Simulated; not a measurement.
Consider TiS2 (1T sheet).

The cell holds 3 atoms: 1 Ti and 2 S. Its edges and angles: a = 3.417 Å, b = 3.417 Å, c = 29.382 Å, α = 90.0°, β = 90.0°, γ = 120.0°. Vacuum lies along c.

```xyz
3
Lattice="0.0000 2.4162 2.4162 2.4162 -2.4162 0.0000 16.9635 16.9635 -16.9635" Properties=species:S:1:pos:R:3
Ti    5.4244    5.4244   -5.4244
S     7.8539    5.4377   -5.4377
S     5.4112    5.4112   -2.9950
```

The structure was relaxed with PBE. The structure was generated from a model, not taken from a measurement. The runs that relaxed it are not among those shown. The program's search for lower electronic states was switched off, so nothing shows that the state found is the lowest. PAW set soft_2, made with PBE.

A constrained-RPA run (non-magnetic PBE; Ti d + anion p, bands v6 to c5, 6×6×1 mesh, medium accuracy) builds 11 functions on bands 9.2 eV wide, with 12.0 electrons in the window. The bare on-site interaction is 17.0 eV and the bare J 0.58 eV.

Estimate U, U′ and J.

On the Ti d shell, U = 9.87 eV (58 % of the bare value), U′ = 8.90 eV, J = 0.47 eV.

The parent state is non-magnetic and the interaction static (zero frequency); U depends on the window and the orbitals, so it belongs to this model alone. A window that holds the anion p bands defines a model with explicit ligands; its U belongs to that model and is not the U of DFT+U.

Run time: 2.1 min on 8 threads of Arm Neoverse V2, shared host (SCF and constrained RPA, PBE, TiS2, 3 atoms, k-mesh 12×12×1, cutoff 420 eV, screening k-mesh 6×6×1).

[Paths, hosts, dates, memory and timing lines, banners, echoed tables and standing remarks are left out of the program output.]

[Logs are printed without paths, hosts, clocks, repeated set-up lines and the standing remarks that a program may print on its own settings, such as how far it seeks lower states.]

[Runs of the session that timed out or met a known fault of the program may be left out.]

[Hosts, paths, dates, database ids (printed as entryN), source tags and the programs' standing remarks are cut or masked in the printed files.]
